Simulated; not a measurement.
# Interface layers in Pt/BeO/Re, part 6 of 7

The clean Pt/BeO/Re junction against two with a changed interface. The lower electrode is Pt fcc(111), the upper one Re hcp(0001); the barrier is BeO zinc blende(111) (whole bilayers). In the first transport cell, after relaxation, the nearest pair of electrode and barrier is Pt–O at 2.20 Å, along the normal, at the lower face and Re–Be at 2.92 Å, at a slant, at the upper one. Added layers are forced onto the same net, whatever their own spacing. All share a net of side 2.754 Å, which strains the lower electrode by -1.9 %, the upper one by -0.6 % and the barrier by +2.0 %, against typed lattice constants near PBE's. The first steps treat the bulk electrodes alone.

PBE DFT, plane waves, PAW files (the session's first sound run).

So far, transmission at the Fermi level (a spin, zone mean): step 5 (T(E) of the junction, inserted clean, atomic planes in the barrier 8) 6.3e-5; step 6 (conductance, inserted clean, atomic planes in the barrier 8) 1.1e-4; step 8 (T(E) of the junction, inserted 1 monolayer of W at the left face, gap between …) 4.2e-5.

## Step 9: Conductance on a fine mesh, inserted 1 monolayer of W at the left face, gap between the electrodes 13.87 Å

Level of this step: PBE DFT, plane waves, PAW files; ballistic transmission by layer matching between semi-infinite leads.

The conductance of the changed junction, on the mesh and energies of the first conductance run.

Contents of input.yaml:

```yaml
crystal:
  lattice:
    - [2.754, 0.0, 0.0]
    - [-1.377, 2.385033962, 0.0]
    - [0.0, 0.0, 66.7767932445]
  atoms:
    - { symbol: Pt, position: [0.66666667, 0.33333333, 0.1048268367] }
    - { symbol: Pt, position: [0.0, 0.0, 0.1399762527] }
    - { symbol: Pt, position: [0.33333333, 0.66666667, 0.1751256687] }
    - { symbol: Pt, position: [0.66666667, 0.33333333, 0.2102750848] }
    - { symbol: Pt, position: [0.0, 0.0, 0.2454245008] }
    - { symbol: Pt, position: [0.33333333, 0.66666667, 0.2805739168] }
    - { symbol: Pt, position: [0.66666667, 0.33333333, 0.3157233329] }
    - { symbol: Pt, position: [0.0, 0.0, 0.3521084616] }
    - { symbol: W, position: [0.33333333, 0.66666667, 0.3848434746] }
    - { symbol: O, position: [0.33333333, 0.66666667, 0.4169108952] }
    - { symbol: Be, position: [0.66666667, 0.33333333, 0.4242948403] }
    - { symbol: O, position: [0.66666667, 0.33333333, 0.4493632876] }
    - { symbol: Be, position: [0.0, 0.0, 0.4573403982] }
    - { symbol: O, position: [0.0, 0.0, 0.4822760893] }
    - { symbol: Be, position: [0.33333333, 0.66666667, 0.4902384207] }
    - { symbol: O, position: [0.33333333, 0.66666667, 0.5152472684] }
    - { symbol: Be, position: [0.66666667, 0.33333333, 0.5237165624] }
    - { symbol: Re, position: [0.0, 0.0, 0.5598658842] }
    - { symbol: Re, position: [0.66666667, 0.33333333, 0.5916713261] }
    - { symbol: Re, position: [0.0, 0.0, 0.6253937524] }
    - { symbol: Re, position: [0.66666667, 0.33333333, 0.6591161788] }
    - { symbol: Re, position: [0.0, 0.0, 0.6928386051] }
    - { symbol: Re, position: [0.66666667, 0.33333333, 0.7265610315] }
    - { symbol: Re, position: [0.0, 0.0, 0.7602834579] }
    - { symbol: Re, position: [0.66666667, 0.33333333, 0.7940058842] }
    - { symbol: Re, position: [0.0, 0.0, 0.8277283106] }
    - { symbol: Re, position: [0.66666667, 0.33333333, 0.8614507369] }
    - { symbol: Re, position: [0.0, 0.0, 0.8951731633] }
kpoints:
  mp_grid: { grid: [12, 12, 1] }
scf:
  occupations: { method: fermi_dirac, width: 0.1 }
  max_iter: 150
hamiltonian:
  xc: pbe
output:
  transmission:
    kmesh: [30, 30]
    e_range: [-0.26, 0.27]
    de: 0.0375
    leads: [[3, 4], [22, 24]]
```

The run is started by

```console
$ dft run input.yaml --threads 4 --pin off --max-ram 10240MiB --backend cpu --events-out ev --progress --plain --runs-dir out
```

Numbers of over 12 decimals in the logs are rounded to 6 here.

Output:

```text
[...]
Crystal: 28 atoms, lattice volume = 438.616 Å³
Basis set: ecut = 420 eV, 8581 PW (Γ)
Bands: 213, of which v1, the nominal top of the filled ones, is band 178 counted from 1 (177 counted from 0)
Symmetry: 6 space group operations
[...]
k-points: 19 of 144 (time reversal used)
[...]
SCF iter   1: F=—  HF=-232771.666231 eV  |F-HF|=—  |Δ(HF+E_count)|=         —  Δρ=5.20e-2  dr2=5.11e3  ethr=1.77e-3  ⟨swp⟩=7.1  Hψ=16257  notcnv=0  defer=85
[...]
SCF iter  13: F=-232766.958675 eV  HF=-232766.958675 eV  |F-HF|=1.80e-8  |Δ(HF+E_count)|=   4.37e-9  Δρ=1.27e-6  dr2=1.99e-8  ethr=2.82e-11  ⟨swp⟩=2.0  Hψ=6335  notcnv=0
SCF 1 converged in 13 iterations: F = -232766.958675 eV  dr2 = 1.99e-8
[...]
transmission: 570 of 5642 steps passed
transmission: 1129 of 5642 steps passed
[...]
transmission: 5642 of 5642 steps passed
SCF converged after 13 iterations
Free energy (F): -232766.958675 eV
[...]
Internal energy: -232766.242713 eV  (E = F + TS)
E sigma→0 (E₀):  -232766.600694 eV
Entropy (-TS):   -0.715963 eV (-25.570 meV/atom)
Fermi energy:    16.281061 eV
[...]
--- Band table (eV; the first three rows and the last of 19) ---
  k-point 0: bands = [... 174 lower, 15.2184, 15.2514, 15.2514, 15.3669, 15.3669, 15.4750, 15.4750, 15.6393, ... 31 higher]
  k-point 1: bands = [... 174 lower, 15.2342, 15.2580, 15.2606, 15.4363, 15.4397, 15.5560, 15.5968, 15.6501, ... 31 higher]
  k-point 2: bands = [... 174 lower, 15.3453, 15.4895, 15.5212, 15.5365, 15.6306, 15.6570, 15.7282, 15.7313, ... 31 higher]
  k-point 18: bands = [... 174 lower, 16.1196, 16.1469, 16.3005, 16.5696, 16.6072, 16.7132, 17.3304, 17.9625, ... 31 higher]
--- Transmission ---
  basis      : 55 plane waves across, 62 finite elements along
  points     : 91, standing for a mesh of 30 x 30
[...]
filled         : 28.9 meV over the level at which it is neutral
    channels       : 1.373333e0 a spin
[...]
slowest decay  : 0.0853 /Å at (0.3667, 0.2667)
[...]
filled         : 6.8 meV over the level at which it is neutral
    channels       : 1.306667e0 a spin
[...]
slowest decay  : 0.0006 /Å at (0.2000, 0.1333)
  junction   : crystal 0 to crystal 1, 14.52 to 45.84 Å
    transmission   : 5.174237e-5 a spin
[...]
resistance     : 1.7072e1 Ω µm² beyond half of each lead's own
```

It took 6.1 min on 4 threads of Arm Neoverse V1, shared host; peak memory 2.8 GiB; 16 min of CPU time.

Numbers from this step:

```
transmission at the Fermi level (a spin, zone mean) : 5.17e-5
channels of the lower lead                          : 1.373
channels of the upper lead                          : 1.307
junction conductance                                : 5.86e10 S/m²
error estimates by source, in the log's order       : 0.4, 76.5, 25.8, 22.9, 24.1 %
resistance-area product beyond the leads            : 17.07 Ω um²
```

One spin. Table of transmission, zone mean by energy, zero at the Fermi level:

| energy (eV) | transmission, zone mean |
| --- | --- |
| -0.260 | 1.4e-4 |
| -0.223 | 1.5e-4 |
| -0.185 | 2.2e-4 |
| -0.147 | 1.0e-4 |
| -0.110 | 7.5e-5 |
| -0.072 | 7.1e-5 |
| -0.035 | 4.9e-5 |
| 0.003 | 5.2e-5 |
| 0.040 | 2.9e-5 |
| 0.077 | 3.4e-5 |
| 0.115 | 4.0e-5 |
| 0.152 | 3.9e-5 |
| 0.190 | 3.2e-5 |
| 0.228 | 2.5e-5 |
| 0.265 | 2.8e-5 |

One spin. Table of open channels, zone mean by energy, zero at the Fermi level:

| energy (eV) | lower lead | upper lead |
| --- | --- | --- |
| -0.260 | 1.84 | 1.40 |
| -0.223 | 1.84 | 1.44 |
| -0.185 | 1.80 | 1.40 |
| -0.147 | 1.78 | 1.36 |
| -0.110 | 1.78 | 1.34 |
| -0.072 | 1.72 | 1.28 |
| -0.035 | 1.49 | 1.29 |
| 0.003 | 1.37 | 1.31 |
| 0.040 | 1.27 | 1.31 |
| 0.077 | 1.22 | 1.29 |
| 0.115 | 1.13 | 1.33 |
| 0.152 | 1.02 | 1.33 |
| 0.190 | 1.01 | 1.34 |
| 0.228 | 1.00 | 1.33 |
| 0.265 | 0.997 | 1.3 |

Transmission over k1 and k2. At 0.0025 eV from the Fermi level; zeros and values more than six decades under the largest are shown at that floor.

log10 of the mean of each cell. Values, 12 rows by 16 columns:
```
-3.5 -3.6 -4.5 -5.5 -6.1 -5.8 -5.1 -3.9 -3.4 -3.2 -5.3 -5.9 -6.4 -6.1 -5.6 -3.2
-4.6 -4.3 -4.6 -5.7 -5.9 -5.8 -5.8 -5.0 -4.3 -4.5 -5.1 -5.8 -6.7 -7.3 -6.6 -5.8
-6.3 -6.1 -6.0 -6.4 -5.8 -5.5 -5.5 -5.7 -7.0 -6.0 -6.0 -6.2 -6.4 -6.6 -6.7 -6.4
-5.7 -6.1 -5.8 -5.5 -5.5 -5.6 -6.2 -5.9 -5.6 -5.4 -5.7 -5.9 -6.2 -5.6 -5.8 -5.8
-4.5 -5.2 -5.7 -5.6 -5.7 -5.9 -5.1 -5.1 -5.3 -5.7 -5.8 -5.5 -6.0 -5.1 -4.6 -3.5
-3.4 -3.7 -4.6 -6.3 -5.6 -5.6 -5.1 -3.6 -3.6 -4.6 -5.5 -5.5 -6.5 -5.2 -3.9 -3.2
-3.2 -3.7 -4.5 -5.5 -5.7 -5.5 -5.6 -5.1 -3.6 -4.6 -5.2 -5.8 -5.5 -5.8 -4.7 -3.9
-5.0 -5.1 -5.2 -5.6 -5.8 -5.6 -5.8 -5.6 -5.3 -5.3 -5.4 -5.9 -5.6 -5.7 -6.0 -5.4
-6.2 -6.3 -6.2 -6.3 -6.1 -6.0 -5.5 -5.7 -5.7 -5.6 -5.7 -5.5 -5.7 -5.7 -6.0 -6.0
-5.6 -6.4 -7.3 -6.7 -6.3 -5.5 -5.4 -5.2 -7.0 -5.6 -5.8 -5.5 -6.2 -6.4 -5.2 -5.4
-4.9 -5.7 -6.4 -6.7 -6.4 -5.7 -4.8 -4.0 -3.8 -5.0 -5.9 -5.9 -6.0 -5.0 -3.9 -3.9
-3.1 -4.0 -5.3 -6.0 -6.2 -5.5 -4.1 -3.1 -3.3 -4.2 -5.1 -5.9 -6.2 -5.2 -4.2 -3.4
```
Columns: k1 (b1) from -0.5 to 0.467; rows upwards: k2 (b2) from -0.5 to 0.467.

G = 5.9e10 S/m² (1/G = 17.1 Ω µm²), 0.41 times the clean junction. Apart from band edges and resonances, the largest error estimate is 26 %, from the mesh across the current. For edges and narrow resonances that could lie between the energies solved the program puts 76 %, while dropping every other energy moves G by 0.4 %. In the worse lead the potential repeats within 8.9 meV, which the program lets pass, though it still puts 23 % of error on the junction's conductance through them.

## Step 10: Relaxing the interfaces, 17 atoms, inserted 1 monolayer of Au at the left face

This step: PBE DFT, plane waves, PAW files.

System of this step: Pt/1 monolayer of Au/BeO/Re. The cell holds 17 atoms: 4 Pt, 1 Au, 4 O, 4 Be and 4 Re. Its edges and angles: a = 2.754 Å, b = 2.754 Å, c = 43.078 Å, α = 90.0°, β = 90.0°, γ = 120.0°. Vacuum lies along c.

The new interface needs a relaxation of its own, since bond lengths at the faces set the dipole and the overlap. A short slab in vacuum serves: only the barrier and the layers next to it are taken over, and later cells can add or drop layers in the barrier's middle. The dipole correction removes the field that unlike faces would set up across the vacuum.

Contents of input.yaml:

```yaml
crystal:
  lattice:
    - [2.754, 0.0, 0.0]
    - [-1.377, 2.385033962, 0.0]
    - [0.0, 0.0, 43.0775361496]
  atoms:
    - { symbol: Pt, position: [0.0, 0.0, 0.1857116427] }
    - { symbol: Pt, position: [0.33333333, 0.66666667, 0.2396259346] }
    - { symbol: Pt, position: [0.66666667, 0.33333333, 0.2935402264] }
    - { symbol: Pt, position: [0.0, 0.0, 0.3474545183] }
    - { symbol: Au, position: [0.33333333, 0.66666667, 0.4001083952] }
    - { symbol: O, position: [0.33333333, 0.66666667, 0.4481612828] }
    - { symbol: Be, position: [0.66666667, 0.33333333, 0.4607854411] }
    - { symbol: O, position: [0.66666667, 0.33333333, 0.4986579159] }
    - { symbol: Be, position: [0.0, 0.0, 0.5112820742] }
    - { symbol: O, position: [0.0, 0.0, 0.5491545491] }
    - { symbol: Be, position: [0.33333333, 0.66666667, 0.5617787073] }
    - { symbol: O, position: [0.33333333, 0.66666667, 0.5996511822] }
    - { symbol: Be, position: [0.66666667, 0.33333333, 0.6122753405] }
    - { symbol: Re, position: [0.0, 0.0, 0.6576598284] }
    - { symbol: Re, position: [0.66666667, 0.33333333, 0.709869338] }
    - { symbol: Re, position: [0.0, 0.0, 0.7620788477] }
    - { symbol: Re, position: [0.66666667, 0.33333333, 0.8142883573] }
kpoints:
  mp_grid: { grid: [12, 12, 1] }
scf:
  occupations: { method: fermi_dirac, width: 0.1 }
  max_iter: 150
hamiltonian:
  xc: pbe
efield:
  axis: 3
  dipole_correction: true
relax:
  f_tol: 0.04
  max_steps: 60
output:
  forces: true
```

Output:

```text
[...]
Crystal: 17 atoms, lattice volume = 282.950 Å³
Basis set: ecut = 420 eV, 5513 PW (Γ), exchange–correlation on 40×40×576 points (8 copies of the dense FFT grid, shifted against one another)
Bands: 110, of which v1, the nominal top of the filled ones, is band 92 counted from 1 (91 counted from 0)
Symmetry: 6 space group operations
[...]
- { symbol: O, position: [0.333333, 0.666667, 0.601679] }
    - { symbol: Be, position: [0.666667, 0.333333, 0.613343] }
    - { symbol: Re, position: [3.882837704230059e-17, -6.5307236727450864e-18, 0.671170] }
    - { symbol: Re, position: [0.666667, 0.333333, 0.720418] }
    - { symbol: Re, position: [3.8195709289032064e-17, -6.530723672745087e-18, 0.775225] }
    - { symbol: Re, position: [0.666667, 0.333333, 0.824186] }
[key lines of the parts left out:]
SCF converged after 4 iterations
Free energy (F): -109362.364316 eV
Fermi energy:    11.114103 eV
Dipole field:    D = 0.017513 V/Å  (p = 0.027385 e·Å, saw-weighted, corrected)
Work function:   Φ+ = 4.9778 eV   Φ− = 5.7325 eV
```

Wall time 2.5 min (4 threads); peak memory 1.2 GiB; 9.7 min of CPU time.

Relaxation path:

| step | energy less that of the first step (eV) | largest force component (eV/Å) |
| --- | --- | --- |
| 1 | 0.0000 | 3.4888 |
| 2 | -0.6086 | 1.6270 |
| 3 | -0.8764 | 0.5440 |
| 4 | -0.9888 | 0.4521 |
| 5 | -0.9747 | 0.5088 |
| 6 | -1.0218 | 0.0702 |
| 7 | -1.0359 | 0.0718 |
| 8 | -1.0367 | 0.0698 |
| 9 | -1.0370 | 0.0055 |
| 10 | -1.0370 | 0.0058 |

Relaxation step 5 was tried and not accepted.

The run keeps the 6 symmetry operations that it works with, so distortions that break them were not tested.

The atoms that moved most (Å):

| atom | dx | dy | dz | length |
| --- | --- | --- | --- | --- |
| Re14 | 0.000 | 0.000 | 0.582 | 0.582 |
| Re16 | 0.000 | 0.000 | 0.566 | 0.566 |
| Pt1 | 0.000 | 0.000 | -0.511 | 0.511 |
| Pt2 | 0.000 | 0.000 | -0.475 | 0.475 |
| Pt3 | 0.000 | 0.000 | -0.459 | 0.459 |
| Re15 | 0.000 | 0.000 | 0.454 | 0.454 |
| Pt4 | 0.000 | 0.000 | -0.432 | 0.432 |
| Re17 | 0.000 | 0.000 | 0.426 | 0.426 |

The largest force component on a free atom ends at 0.0058 eV/Å. At one or more of this run's solves the program warned of density in the dipole ramp over its bound, where dipole, forces and levels can be off.

## Step 11: T(E) of the junction, inserted 1 monolayer of Au at the left face, gap between the electrodes 14.38 Å

This step: PBE DFT, plane waves, PAW files; ballistic transmission by layer matching between semi-infinite leads.

System of this step: Pt/1 monolayer of Au/BeO/Re. The cell holds 28 atoms: 8 Pt, 1 Au, 4 O, 4 Be and 11 Re. Cell: a = 2.754 Å, b = 2.754 Å, c = 67.198 Å, α = 90.0°, β = 90.0°, γ = 120.0°. Regions: left electrode, 8 atoms (8 Pt); barrier, 9 atoms (1 Au, 4 O and 4 Be); right electrode, 11 atoms (11 Re). Vacuum lies along c.

A wide window again for the changed junction, to set beside the clean one.

Contents of input.yaml:

```yaml
crystal:
  lattice:
    - [2.754, 0.0, 0.0]
    - [-1.377, 2.385033962, 0.0]
    - [0.0, 0.0, 67.1976116052]
  atoms:
    - { symbol: Pt, position: [0.66666667, 0.33333333, 0.104170369] }
    - { symbol: Pt, position: [0.0, 0.0, 0.1390996654] }
    - { symbol: Pt, position: [0.33333333, 0.66666667, 0.1740289617] }
    - { symbol: Pt, position: [0.66666667, 0.33333333, 0.208958258] }
    - { symbol: Pt, position: [0.0, 0.0, 0.2438875543] }
    - { symbol: Pt, position: [0.33333333, 0.66666667, 0.2788168506] }
    - { symbol: Pt, position: [0.66666667, 0.33333333, 0.3137461469] }
    - { symbol: Pt, position: [0.0, 0.0, 0.3487126563] }
    - { symbol: Au, position: [0.33333333, 0.66666667, 0.3851655019] }
    - { symbol: O, position: [0.33333333, 0.66666667, 0.4201563194] }
    - { symbol: Be, position: [0.66666667, 0.33333333, 0.4265226794] }
    - { symbol: O, position: [0.66666667, 0.33333333, 0.4524410665] }
    - { symbol: Be, position: [0.0, 0.0, 0.4595066556] }
    - { symbol: O, position: [0.0, 0.0, 0.4852238269] }
    - { symbol: Be, position: [0.33333333, 0.66666667, 0.4923092446] }
    - { symbol: O, position: [0.33333333, 0.66666667, 0.5181099964] }
    - { symbol: Be, position: [0.66666667, 0.33333333, 0.5255876168] }
    - { symbol: Re, position: [0.0, 0.0, 0.5626580863] }
    - { symbol: Re, position: [0.66666667, 0.33333333, 0.5942284438] }
    - { symbol: Re, position: [0.0, 0.0, 0.6277396868] }
    - { symbol: Re, position: [0.66666667, 0.33333333, 0.6612509298] }
    - { symbol: Re, position: [0.0, 0.0, 0.6947621728] }
    - { symbol: Re, position: [0.66666667, 0.33333333, 0.7282734159] }
    - { symbol: Re, position: [0.0, 0.0, 0.7617846589] }
    - { symbol: Re, position: [0.66666667, 0.33333333, 0.7952959019] }
    - { symbol: Re, position: [0.0, 0.0, 0.8288071449] }
    - { symbol: Re, position: [0.66666667, 0.33333333, 0.8623183879] }
    - { symbol: Re, position: [0.0, 0.0, 0.895829631] }
kpoints:
  mp_grid: { grid: [12, 12, 1] }
scf:
  occupations: { method: fermi_dirac, width: 0.1 }
  max_iter: 150
hamiltonian:
  xc: pbe
output:
  transmission:
    kmesh: [18, 18]
    e_range: [-2.5, 2.5]
    de: 0.1
    leads: [[3, 4], [22, 24]]
  dos: { projected: true, e_range: [-6, 5], de: 0.05 }
  write_potential: true
  write_density: true
  volumetric_format: npy
```

Output:

```text
[...]
Crystal: 28 atoms, lattice volume = 441.380 Å³
Basis set: ecut = 420 eV, 8607 PW (Γ)
Bands: 216, of which v1, the nominal top of the filled ones, is band 180 counted from 1 (179 counted from 0)
Symmetry: 6 space group operations
[...]
k-points: 19 of 144 (time reversal used)
[...]
--- Transmission ---
  basis      : 55 plane waves across, 61 finite elements along
  points     : 37, standing for a mesh of 18 x 18
[...]
channels       : 1.388889e0 a spin
[...]
slowest decay  : 0.1129 /Å at (0.0000, 0.0000)
[...]
channels       : 1.314815e0 a spin
[...]
slowest decay  : 0.0245 /Å at (0.1111, 0.1111)
  junction   : crystal 0 to crystal 1, 15.91 to 46.26 Å
    transmission   : 1.349515e-4 a spin
[...]
[key lines of the parts left out:]
SCF converged after 12 iterations
Free energy (F): -235530.936926 eV
Fermi energy:    15.992684 eV
```

The job ended after 3.4 min (4 threads; peak memory 3.4 GiB; 12 min of CPU time).

One spin. Table of transmission, zone mean by energy, zero at the Fermi level:

energy (eV), log10 transmission, zone mean and a bar from the least value:
```
    -2.50       -2.1 ######################
    -2.40       -1.3 ############################
    -2.30       -1.1 ##############################
    -2.20       -1.2 ##############################
    -2.10       -1.6 ##########################
    -2.00       -1.9 ########################
    -1.80       -2.1 ######################
    -1.70       -2.0 #######################
    -1.60       -2.1 ######################
    -1.40       -2.2 #####################
    -1.30       -2.6 ##################
    -1.10       -2.6 ##################
    -1.00       -2.9 ################
    -0.90       -2.9 ################
    -0.70       -2.9 ###############
    -0.60       -3.1 ##############
    -0.50       -3.1 ##############
    -0.30       -3.5 ###########
    -0.20       -3.3 ############
    -0.10       -3.3 ############
     0.00       -3.9 #######
     0.10       -3.6 ##########
     0.20       -3.5 ##########
     0.30       -3.6 #########
     0.50       -3.8 ########
     0.60       -3.6 ##########
     0.70       -3.7 #########
     0.90       -4.2 #####
     1.00       -4.2 #####
     1.10       -4.2 ####
     1.30       -4.4 ###
     1.40       -4.4 ###
     1.60       -4.1 #####
     1.70       -3.9 #######
     1.80       -4.0 #######
     2.00       -3.9 #######
     2.10       -3.6 #########
     2.20       -3.6 #########
     2.40       -4.5 ##
     2.50       -4.8
```

At the Fermi level the transmission is 1.3e-4, as a zone mean for one spin on this coarse mesh. In the worse lead the potential repeats within 9.9 meV, which the program lets pass.

## Step 12: Conductance, inserted 1 monolayer of Au at the left face, gap between the electrodes 14.38 Å

The conductance of the changed junction, on the mesh and energies of the first conductance run.

input.yaml: that of step 11 with these lines changed.

```diff
@@ -43,9 +43,5 @@
   transmission:
-    kmesh: [18, 18]
-    e_range: [-2.5, 2.5]
-    de: 0.1
+    kmesh: [30, 30]
+    e_range: [-0.26, 0.27]
+    de: 0.0375
     leads: [[3, 4], [22, 24]]
-  dos: { projected: true, e_range: [-6, 5], de: 0.05 }
-  write_potential: true
-  write_density: true
-  volumetric_format: npy
```

Output:

```text
[...]
Crystal: 28 atoms, lattice volume = 441.380 Å³
Basis set: ecut = 420 eV, 8607 PW (Γ)
Bands: 216, of which v1, the nominal top of the filled ones, is band 180 counted from 1 (179 counted from 0)
Symmetry: 6 space group operations
[...]
k-points: 19 of 144 (time reversal used)
[...]
channels       : 1.386667e0 a spin
[...]
slowest decay  : 0.0880 /Å at (0.3667, 0.2667)
[...]
filled         : 6.8 meV over the level at which it is neutral
    channels       : 1.306667e0 a spin
[...]
slowest decay  : 0.0006 /Å at (0.2000, 0.1333)
  junction   : crystal 0 to crystal 1, 15.91 to 46.26 Å
    transmission   : 2.928107e-4 a spin
[...]
resistance     : 2.8427e0 Ω µm² beyond half of each lead's own
[key lines of the parts left out:]
SCF converged after 12 iterations
Free energy (F): -235530.936926 eV
Fermi energy:    15.992684 eV
```

Run time: 4.7 min. Hardware: 4 threads; peak memory 2.9 GiB; 14 min of CPU time.

One spin. Table of transmission, zone mean by energy, zero at the Fermi level:

| energy (eV) | transmission, zone mean |
| --- | --- |
| -0.260 | 3.0e-4 |
| -0.223 | 2.7e-4 |
| -0.185 | 3.0e-4 |
| -0.147 | 4.4e-4 |
| -0.110 | 4.3e-4 |
| -0.072 | 2.0e-4 |
| -0.035 | 2.7e-4 |
| 0.003 | 2.9e-4 |
| 0.040 | 2.4e-4 |
| 0.077 | 2.6e-4 |
| 0.115 | 2.4e-4 |
| 0.152 | 2.6e-4 |
| 0.190 | 2.1e-4 |
| 0.228 | 3.4e-4 |
| 0.265 | 2.7e-4 |

G = 3.5e11 S/m² (1/G = 2.84 Ω µm²), 2.5 times the clean junction. The largest error estimate is 46 %, from the mesh across the current. In the worse lead the potential repeats within 9.9 meV, which the program lets pass, though it still puts 19 % of error on the junction's conductance through them.

## Step 13: The runs side by side

This step: Conductance with and without an inserted layer.

No new run: the results side by side.

Ladder, by row:

| level | run | G (S/m²) | resistance beyond half of each lead's own (Ω µm²) | core seconds |
| --- | --- | --- | --- | --- |
| clean | converged | 1.42e11 | 7.039 | 801.5 |
| 1 monolayer of W at the left face | converged | 5.86e10 | 17.07 | 945.9 |
| 1 monolayer of Au at the left face | converged | 3.52e11 | 2.843 | 847.1 |

(Part 6 of 7 ends here.)

[Logs are printed without paths, hosts, clocks, repeated set-up lines and the standing remarks that a program may print on its own settings, such as how far it seeks lower states.]

[Hosts, paths, dates, database ids (printed as entryN), source tags and the programs' standing remarks are cut or masked in the printed files.]
